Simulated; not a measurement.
**GeSe (puckered layers in the stacking of the orthorhombic crystal): the gap up the ladder of methods**

Aim: the gap of GeSe (puckered layers in the stacking of the orthorhombic crystal) at several levels of theory on one structure, with the time that each takes.

Program: an electronic-structure code. Level of theory: density functionals, hybrids and G0W0, plane waves, PAW. Results are calculated unless marked as measured.

### Step 1. Set-up

The cell holds 8 atoms: 4 Ge and 4 Se. Cell: a = 4.333 Å, b = 3.921 Å, c = 39.400 Å, α = 90.0°, β = 90.0°, γ = 90.0°. Regions: layer 1, 4 atoms (2 Ge and 2 Se); layer 2, 4 atoms (2 Ge and 2 Se). Vacuum lies along c.

Coordinates:

```cif
data_structure
_symmetry_space_group_name_H-M 'P 1'
_symmetry_Int_Tables_number 1
_cell_length_a 4.3329
_cell_length_b 3.9208
_cell_length_c 39.4000
_cell_angle_alpha 90.000
_cell_angle_beta 90.000
_cell_angle_gamma 90.000
_cell_volume 669.34
loop_
_atom_site_label
_atom_site_type_symbol
_atom_site_fract_x
_atom_site_fract_y
_atom_site_fract_z
_atom_site_occupancy
Ge1 Ge 0.09854 0.25000 0.39719 1
Ge2 Ge 0.60202 0.75000 0.46320 1
Se3 Se 0.50184 0.75000 0.39890 1
Se4 Se 0.00333 0.25000 0.46068 1
Ge5 Ge 0.90146 0.75000 0.60281 1
Ge6 Ge 0.39798 0.25000 0.53680 1
Se7 Se 0.49816 0.25000 0.60110 1
Se8 Se 0.99667 0.75000 0.53932 1
```

The structure was relaxed with PBE-D3(BJ). At the settings of the band run the largest force is still 0.05 eV/Å. The runs that relaxed it are not among those shown. The default PAW set here is soft_2. Its files were made with PBE. The Coulomb interaction is cut off across the vacuum.

### Step 2. PBE on the 4×6×1 mesh

Levels along a band path and on the mesh show where this functional puts the band edges.

This step: DFT, PBE, plane waves, PAW.

Input file input.yaml:

```yaml
crystal:
  lattice:
    - [4.3328930814, 0.0, 0.0]
    - [0.0, 3.9207818414, 0.0]
    - [0.0, 0.0, 39.4]
  atoms:
    - { symbol: Ge, position: [0.0985380178, 0.25, 0.3971905829] }
    - { symbol: Ge, position: [0.6020249308, 0.75, 0.463200595] }
    - { symbol: Se, position: [0.501841554, 0.75, 0.3989013717] }
    - { symbol: Se, position: [1.0033332058, 0.25, 0.4606778579] }
    - { symbol: Ge, position: [0.9014619822, 0.75, 0.6028094171] }
    - { symbol: Ge, position: [0.3979750692, 0.25, 0.536799405] }
    - { symbol: Se, position: [0.498158446, 0.25, 0.6010986283] }
    - { symbol: Se, position: [-0.0033332058, 0.75, 0.5393221421] }
  periodic: [true, true, false]
kpoints:
  mp_grid: { grid: [4, 6, 1] }
  band_path:
    path: [[0, 0, 0], [0.5, 0, 0], [0.5, 0.5, 0], [0, 0.5, 0], [0, 0, 0]]
    npoints: 10
hamiltonian:
  xc: pbe
scf:
  occupations: { method: fermi_dirac, width: 0.02 }
  n_extra_bands: 6
output:
  eigenvalues: true
  forces: true
  stress: true
  write_density: true
  write_potential: true
  elf: true
  volumetric_format: npy
```

Command:

```
> dft run input.yaml --threads 3 --pin off --max-ram 92160MiB --backend cuda --events-out ev --progress --plain --runs-dir out --devices 1 --max-vram 13GiB
```

Numbers of over 12 decimals in the logs are rounded to 6 here.

The log of the run:

```text
scf.n_extra_bands = 6 over 60 filled bands (N_el = 120.0): the run solves 66 bands
GPUs: using 1 of 1 available (devices: 1).
Engine: dft, x86_64-unknown-linux-gnu
Pseudopotentials: kind: paw
Pseudopotential: Ge, paw, valence charge 14, recommended cutoff 420 eV (normal), Ge.paw
Pseudopotential: Se, paw, valence charge 16, recommended cutoff 420 eV (normal), Se.paw
Functional definition: PBE
  parameter kappa = 0.804
  parameter beta = 0.066725
  exchange = pbe_x(kappa = kappa, mu = beta*pi^2/3)
  correlation = pbe_c(beta = beta)
device memory: the entry about to start is reckoned to put 6.6 GiB on a device that reports 35.9 GiB free (of which the cap on the GPU budget leaves the run 13.0 GiB)
GPU FFT provider: cuFFT
GPU libraries: cuBLAS 13.8.2, cuFFT 12.4.0, cuSOLVER 12.3.4
Crystal: 8 atoms, lattice volume = 669.340 Å³
Basis set: ecut = 420 eV, 13097 PW (Γ), exchange–correlation on 60×54×540 points (8 copies of the dense FFT grid, shifted against one another)
Bands: 66, of which v1, the nominal top of the filled ones, is band 60 counted from 1 (59 counted from 0)
Symmetry: 4 space group operations
Space group: P21/m (ITA 11), of the structure as read, at distance tolerance 8.7e-5 Å
k-points: 12 of 24
Non-local potential: Ge, projectors of the file, l = 0: 2, l = 1: 2, l = 2: 3, l = 3: 1
Non-local potential: Se, projectors of the file, l = 0: 2, l = 1: 2, l = 2: 3, l = 3: 1
PAW form: soft (Blöchl's): semilocal exchange-correlation on the pseudo side does not see the compensation charge
PAW one-centre angular grid: Ge, 590 points (default); XC on 64 Gauss nodes
PAW one-centre angular grid: Se, 590 points (default); XC on 64 Gauss nodes
Initial density: superposition of atomic densities (neutral atoms: chi_scale 0, normalization atom), corrected by the library's trained network
Initial wavefunctions: pseudopotential atomic-orbital guess
GPU buffer pool allocated for 218700 grid points (all kernels)
GPU transforms: local potential and band sums: pruned to the plane-wave sphere, on 30×27×270
Functional: x = pbe(κ = 0.804, μ = 0.219515), c = pbe(β = 0.066725)
SCF iter   1: F=—  HF=-39057.965851 eV  |F-HF|=—  |Δ(HF+E_count)|=         —  Δρ=1.06e-3  dr2=2.87e-2  ethr=1.77e-3  ⟨swp⟩=9.2  Hψ=3499  notcnv=0
preconditioner: auto → Resta (q_TF=auto, 2.049 Å⁻¹)  ε∞=2.2  [insulator: Δε(μ)=1.508 eV  Ē_g=8.125 eV  σ=0.020 eV  W_gap=1.00  n_scr=96 (ndim 8)  ℏωp=9.1 eV  f_vac=0.700  D(μ)=0.00/eV (n_scr^D=0)  ε∞_Penn≈2.2  vacuum switching on, ρ_ref=4.8e-3 e/Å³]
SCF iter   2: F=—  HF=-39057.955892 eV  |F-HF|=—  |Δ(HF+E_count)|=   9.96e-3  Δρ=6.57e-4  dr2=2.30e-2  ethr=2.39e-5  ⟨swp⟩=4.9  Hψ=2136  notcnv=0  defer=18
SCF iter   3: F=—  HF=-39057.954046 eV  |F-HF|=—  |Δ(HF+E_count)|=   1.85e-3  Δρ=4.02e-4  dr2=3.35e-3  ethr=1.91e-5  ⟨swp⟩=2.4  Hψ=953  notcnv=0  defer=18
SCF iter   4: F=—  HF=-39057.954177 eV  |F-HF|=—  |Δ(HF+E_count)|=   1.30e-4  Δρ=1.58e-4  dr2=3.71e-4  ethr=2.79e-6  ⟨swp⟩=2.8  Hψ=959  notcnv=0  defer=18
SCF iter   5: F=—  HF=-39057.954199 eV  |F-HF|=—  |Δ(HF+E_count)|=   2.20e-5  Δρ=4.58e-5  dr2=2.93e-5  ethr=3.10e-7  ⟨swp⟩=3.0  Hψ=1137  notcnv=0  defer=18
SCF iter   6: F=—  HF=-39057.954567 eV  |F-HF|=—  |Δ(HF+E_count)|=   3.68e-4  Δρ=1.36e-5  dr2=1.79e-6  ethr=2.45e-8  ⟨swp⟩=3.8  Hψ=1731  notcnv=0  defer=18
SCF iter   7: F=—  HF=-39057.954567 eV  |F-HF|=—  |Δ(HF+E_count)|=   4.39e-7  Δρ=5.14e-6  dr2=2.58e-7  ethr=1.49e-9  ⟨swp⟩=3.0  Hψ=1614  notcnv=0  defer=18
SCF iter   8: F=-39057.954568 eV  HF=-39057.954568 eV  |F-HF|=2.12e-8  |Δ(HF+E_count)|=   1.18e-7  Δρ=1.55e-6  dr2=2.30e-8  ethr=8.33e-11  ⟨swp⟩=21.8  Hψ=7980  notcnv=0
SCF 1 converged in 8 iterations: F = -39057.954568 eV  dr2 = 2.30e-8
[...]
device memory: the entry about to start is reckoned to put 4.9 GiB on a device that reports 36.5 GiB free (of which the cap on the GPU budget leaves the run 13.0 GiB)
NSCF: frozen V_eff on 41 k-points
SCF converged after 8 iterations
Free energy (F): -39057.954568 eV
Harris-Foulkes:  -39057.954568 eV  (|F-HF|=2.12e-8)
Internal energy: -39057.954568 eV  (E = F + TS)
E sigma→0 (E₀):  -39057.954568 eV
Fermi energy:    -4.191528 eV
--- Per-component energies (eV) ---
  E_band       = -3657.486770
  E_kinetic    = 909.102152
  E_local      = -504020.699634  (includes V_loc(G=0)·N_el)
  E_nonlocal   = -726.227984
  E_hartree    = 250583.255527
  E_xc         = -716.788710
  E_vxc        = -646.939912  (∫ρ·V_xc dr)
  E_paw        = -15704.729210  (= ΣΔE_a)
  E_vpaw       = -339.269250  (= ΣTr[D̂ρ^β])
  E_aug_tail   = -0.001186  (compensation charges beyond the density's cutoff)
  E_ewald      = 230618.134478
  E_smearing   = -0.000000  (= −TS)
  E_closure    = -0.000000  (closes the sum)
  Σ components = -39057.954568   (vs F -39057.954568, Δ=0.00e0)
--- Forces (eV/Å), atoms counted from 1 ---
  atom   1  Ge    -0.01416456    -0.00000000    -0.03583156
  atom   2  Ge    -0.01273132    -0.00000000    -0.05068256
  atom   3  Se     0.02087693     0.00000000    -0.03301613
  atom   4  Se     0.01925673     0.00000000    -0.01984910
  atom   5  Ge     0.01416456     0.00000000     0.03583156
  atom   6  Ge     0.01273132     0.00000000     0.05068256
  atom   7  Se    -0.02087693    -0.00000000     0.03301613
  atom   8  Se    -0.01925673    -0.00000000     0.01984910
  max |Σ_I F_I| component: 1.04e-17 eV/Å
--- 2D stress c σ (N/m, compression-positive) ---
        0.708526      -0.000000       0.000000
       -0.000000       1.020781       0.000000
        0.000000       0.000000       0.000000
  P = ½ c Tr σ = 0.8647 N/m
--- Band table (eV; the first three rows and the last of 12) ---
  k-point 0: bands = [... 56 lower, -6.3590, -6.1981, -5.2650, -4.9464, -3.4371, -2.1010, -1.9303 (-1.9303°), -1.8554 (-1.8554°), ... 2 higher]
  k-point 1: bands = [... 56 lower, -6.1104, -5.8653, -5.2507, -5.1224, -3.3062, -2.2103, -1.8523, -1.7669, ... 2 higher]
  k-point 2: bands = [... 56 lower, -5.8829, -5.7612, -5.3709, -5.2654, -3.4407, -3.1977, -2.8060, -2.5913, ... 2 higher]
  k-point 11: bands = [... 56 lower, -6.4312, -6.4312, -6.1654, -6.1654, -1.6164, -1.6164, -1.4821, -1.4821, ... 2 higher]
  ° read free of the cell's end (the report's vacuum.weakly_bound_levels)
```

Wall time 14 s (1 × NVIDIA H100 80GB HBM3 (shared by 6 runs) with 3 threads of AMD EPYC 7R13 (Zen 3), shared host); peak memory 1.3 GiB.

In the SCF lines HF is the Harris–Foulkes energy and dr2 the Hartree energy of the density residual, in eV; the loop may stop once dr2 is under the threshold and the program's other checks hold. Hψ counts applications of the Hamiltonian.

This step gave:

| Quantity | Value |
| --- | --- |
| filled bands | 60 |
| gap | 1.026 eV |
| valence top at | k = (0.400, 0.000, 0.000) |
| conduction bottom at | k = (0.400, 0.000, 0.000) |
| least direct gap | 1.026 eV |
| cell height | 39.40 Å |
| thickness between outer atoms | 8.101 Å |
| ionisation potential (top face) | 4.548 eV |
| electron affinity (top face) | 3.523 eV |

Over mesh and path the gap is 1.026 eV, direct, at k = (0.400, 0.000, 0.000). On the 4×6×1 mesh alone the same run gives 1.488 eV, so that mesh misses an edge of PBE: 1.488 − 1.026 = +0.462 eV.

### Step 3. PBE+SOC on the 4×6×1 mesh

This run has two-component orbitals with spin-orbit coupling.

This step: DFT, PBE with spin-orbit coupling, plane waves, PAW.

input.yaml, as its differences from that of step 2:

```diff
@@ -18,4 +18,9 @@
   band_path:
-    path: [[0, 0, 0], [0.5, 0, 0], [0.5, 0.5, 0], [0, 0.5, 0], [0, 0, 0]]
-    npoints: 10
+    path:
+      - [0.0, 0.0, 0.0]
+      - [0.5, 0.0, 0.0]
+      - [0.5, 0.5, 0.0]
+      - [0.0, 0.5, 0.0]
+      - [0.4, 0.0, 0.0]
+    npoints: 1
 hamiltonian:
@@ -24,3 +29,6 @@
   occupations: { method: fermi_dirac, width: 0.02 }
-  n_extra_bands: 6
+  n_extra_bands: 12
+magnetization:
+  noncollinear: true
+  spin_orbit: true
 output:
```

The log of the run:

```text
[...]
GPUs: using 1 of 1 available (devices: 1).
[...]
non-collinear run that drives no moment, with spin-orbit: no starting moment large enough to seed its density (crystal.atoms[].spin), no starting occupations that ask for one, no magnetisation constraint and no magnetic field, so the semilocal B_xc is pinned to zero
[...]
GPU FFT provider: cuFFT
GPU libraries: cuBLAS 13.8.2, cuFFT 12.4.0, cuSOLVER 12.3.4
Crystal: 8 atoms, lattice volume = 669.340 Å³
Basis set: ecut = 420 eV, 13097 PW (Γ), exchange–correlation on 60×54×540 points (8 copies of the dense FFT grid, shifted against one another)
Bands: 132, of which v1, the nominal top of the filled ones, is band 120 counted from 1 (119 counted from 0)
Symmetry: 4 space group operations + 4 with time reversal
[...]
k-points: 12 of 24
[...]
atom   6  Ge     0.01135682     0.00000000     0.04857581
  atom   7  Se    -0.01889169    -0.00000000     0.03520629
  atom   8  Se    -0.01782331    -0.00000000     0.01834401
  max |Σ_I F_I| component: 3.47e-18 eV/Å
--- 2D stress c σ (N/m, compression-positive) ---
        0.724594      -0.000000       0.000000
       -0.000000       1.030180       0.000000
        0.000000       0.000000       0.000000
  P = ½ c Tr σ = 0.8774 N/m
--- Band table (eV; the first three rows and the last of 12) ---
  k-point 0: bands = [... 116 lower, -5.2486, -5.2486, -4.9293, -4.9293, -3.4403, -3.4403, -2.1127, -2.1127, ... 8 higher]
  k-point 1: bands = [... 116 lower, -5.2306, -5.2306, -5.1052, -5.1052, -3.3114, -3.3114, -2.2289, -2.2289, ... 8 higher]
  k-point 2: bands = [... 116 lower, -5.3664, -5.3664, -5.2423, -5.2423, -3.4449, -3.4449, -3.2009, -3.2009, ... 8 higher]
  k-point 11: bands = [... 116 lower, -6.1567, -6.1567, -6.1567, -6.1567, -1.6256, -1.6256, -1.6256, -1.6256, ... 8 higher]
  ° read free of the cell's end (the report's vacuum.weakly_bound_levels)
[key lines of the parts left out:]
SCF converged after 9 iterations
Magnetization: |M| = 0.0000 μB,  M = (+0.0000, +0.0000, +0.0000) μB
Free energy (F): -39059.005465 eV
Fermi energy:    -4.188847 eV
```

Wall time 17 s (1 × NVIDIA H100 80GB HBM3 (shared by 6 runs) with 3 threads); peak memory 2.1 GiB; 30 s of CPU time.

This step gave:

| Item | Value |
| --- | --- |
| gap | 1.013 eV |
| valence top at | k = (0.400, 0.000, 0.000) |
| conduction bottom at | k = (0.400, 0.000, 0.000) |
| least direct gap | 1.013 eV |
| cell height | 39.40 Å |
| thickness between outer atoms | 8.101 Å |
| ionisation potential (top face) | 4.540 eV |
| electron affinity (top face) | 3.527 eV |

Over mesh and listed points the gap is 1.013 eV, direct, at k = (0.400, 0.000, 0.000). On the 4×6×1 mesh alone the same run gives 1.479 eV, so that mesh misses an edge of PBE+SOC: 1.479 − 1.013 = +0.466 eV. PBE+SOC against PBE: 1.013 − 1.026 = −0.013 eV, with the same mesh, set of files (read in its fully relativistic form for the spin-orbit run) and cutoff, and both edges at the same k points. The spin-orbit run sees mesh and listed points alone, so its gap is an upper bound: the coupling can move an edge off these points, and the change over the zone, its sign included where it is small, is not known. The program's warnings for this run: xc potential rough in thin density.

### Step 4. HSE06 on the 4×6×1 mesh

HSE06 mixes in a quarter of exact exchange at short range.

This step: DFT, HSE06, plane waves, PAW.

input.yaml, as its differences from that of step 3:

```diff
@@ -26,16 +26,7 @@
 hamiltonian:
-  xc: pbe
+  xc: hse06
 scf:
-  occupations: { method: fermi_dirac, width: 0.02 }
-  n_extra_bands: 12
-magnetization:
-  noncollinear: true
-  spin_orbit: true
+  occupations: { method: fixed }
+  n_extra_bands: 6
 output:
   eigenvalues: true
-  forces: true
-  stress: true
-  write_density: true
-  write_potential: true
-  elf: true
-  volumetric_format: npy
```

The log of the run:

```text
[...]
GPUs: using 1 of 1 available (devices: 1).
[...]
davidson cushion auto → on  (no smearing: the cushion is to keep the highest requested band from converging to the state above it; pin scf.eigensolver.cushion to override)
[...]
GPU FFT provider: cuFFT
GPU libraries: cuBLAS 13.8.2, cuFFT 12.4.0, cuSOLVER 12.3.4
Crystal: 8 atoms, lattice volume = 669.340 Å³
Basis set: ecut = 420 eV, 13097 PW (Γ)
[...]
k-point 0: bands = [... 56 lower, -6.9063, -6.7622, -5.7183, -5.3811, -3.2429, -1.8255, -1.6850, -1.6306, ... 2 higher]
  k-point 1: bands = [... 56 lower, -6.6292, -6.3137, -5.7057, -5.5632, -3.0880, -1.9332, -1.5175, -1.4572, ... 2 higher]
  k-point 2: bands = [... 56 lower, -6.3781, -6.2110, -5.8082, -5.6554, -3.2499, -2.9822, -2.5309, -2.3400, ... 2 higher]
  k-point 11: bands = [... 56 lower, -7.0217, -7.0217, -6.7342, -6.7342, -1.2774, -1.2774, -1.1547, -1.1547, ... 2 higher]
  the weakly bound empty levels are not read free of the cell's end (exact_exchange)
[key lines of the parts left out:]
Free energy (F): -39066.832539 eV
Fermi energy:    -5.213281 eV
```

It took 81 s on 1 × NVIDIA H100 80GB HBM3 (shared by 6 runs) with 3 threads; peak memory 2.5 GiB.

Numbers from this step:

```yaml
gap: 1.493 eV
valence_top_at: k = (0.400, 0.000, 0.000)
conduction_bottom_at: k = (0.400, 0.000, 0.000)
least_direct_gap: 1.493 eV
ionisation_potential_top_face: 4.852 eV
electron_affinity_top_face: 3.359 eV
exact_exchange_fraction: 0.25
```

Over mesh and listed points the gap is 1.493 eV, direct, at k = (0.400, 0.000, 0.000). On the 4×6×1 mesh alone the same run gives 1.963 eV, so that mesh misses an edge of HSE06: 1.963 − 1.493 = +0.470 eV. HSE06 against PBE: 1.493 − 1.026 = +0.467 eV, with the same mesh, files and cutoff, and both edges at the same k points.

[end of part 1 of 2]

[Paths, hosts, dates, memory and timing lines, banners, echoed tables and standing remarks are left out of the program output.]

[Logs are printed without paths, hosts, clocks, repeated set-up lines and the standing remarks that a program may print on its own settings, such as how far it seeks lower states.]

[Runs of the session that timed out or met a known fault of the program may be left out.]

[Cells called generated may have been cut or substituted from an entry of the Crystallography Open Database or the Materials Project.]

[Hosts, paths, dates, database ids (printed as entryN), source tags and the programs' standing remarks are cut or masked in the printed files.]
